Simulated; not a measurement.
# Cr(100): dipole of the cell against applied field, fitted and tested on a withheld row

System: Cr(100), 5 Cr in the cell. Cell as run: a = 2.880, b = 2.880, c = 23.760 Å, angles 90.0, 90.0, 90.0°, 5 atoms. From the study “How Cr(100) screens a field”.

Method: plane-wave DFT, PBE, built-in PAW; screening of a field by a metal slab. The program's warnings: xc potential rough in thin density. The atoms are held at bulk positions with the tabulated experimental lattice constant.

The table, with one value held back:

```csv
applied field (V/Å),dipole of the cell (e·Å)
-0.2,-0.0881
-0.1,-0.0440
-0.05,?
0,0.0000
0.05,0.0220
0.1,0.0440
0.2,0.0881
0.4,0.1765
```

Q: Fit the rows given and predict the dipole of the cell at applied field = -0.05 V/Å.

**Law.** In a weak field the induced dipole is proportional to the field, so the points should lie on a straight line whose intercept is the permanent dipole. In symbols, p = c0 + c1 F, with dipole of the cell in e·Å.

**Fit.** Least squares on 7 rows: the means are 0.0642857 for F and 0.0283571 for the value; the sums about the means are Sxx = 0.233571 and Sxy = 0.102979. So c1 = Sxy/Sxx = 0.44089 and c0 = 0.0283571 − c1 × 0.0642857 = 1.4220e-5.

```csv
applied field (V/Å),computed,fit,computed − fit
-0.2,-0.0881,-0.08816,0.00006
-0.1,-0.0440,-0.04407,0.00007
0,0.0000,0.00001,-0.00001
0.05,0.0220,0.02206,-0.00006
0.1,0.0440,0.04410,-0.00010
0.2,0.0881,0.08819,-0.00009
0.4,0.1765,0.17637,0.00013
```

The slope, 0.441 e Å²/V, is the response of the cell; times 14.40 eV Å it is a polarisability volume α of 6.35 Å³. Over the cell's area of 8.294 Å², 4πα/A = 9.62 Å, which in a slab model is d (1 − 1/ε).

**Prediction.** At applied field = -0.05 V/Å the law predicts -0.02203 e·Å. The computed value is -0.0220 e·Å, within one unit of its last digit of the prediction. The row lies between fitted rows, so this is an interpolation. The miss is of the size of the rounding of the printed values.

Wall times in the study that this comes from, which may hold more runs than are used here (SCF, PBE, spin-polarised, Cr, 5 atoms, k-mesh 18×18×1, cutoff 420 eV): 8 runs, 63 to 77 s each, on 4 threads of Arm Neoverse V1, shared host.

[Logs are printed without paths, hosts, clocks, repeated set-up lines and the standing remarks that a program may print on its own settings, such as how far it seeks lower states.]

[Hosts, paths, dates, database ids (printed as entryN), source tags and the programs' standing remarks are cut or masked in the printed files.]

[Maps of the electrostatic potential energy from the program leave out the sawtooth potential of an applied field or a dipole correction, so their vacuum need not be flat; planar profiles and work functions include it.]
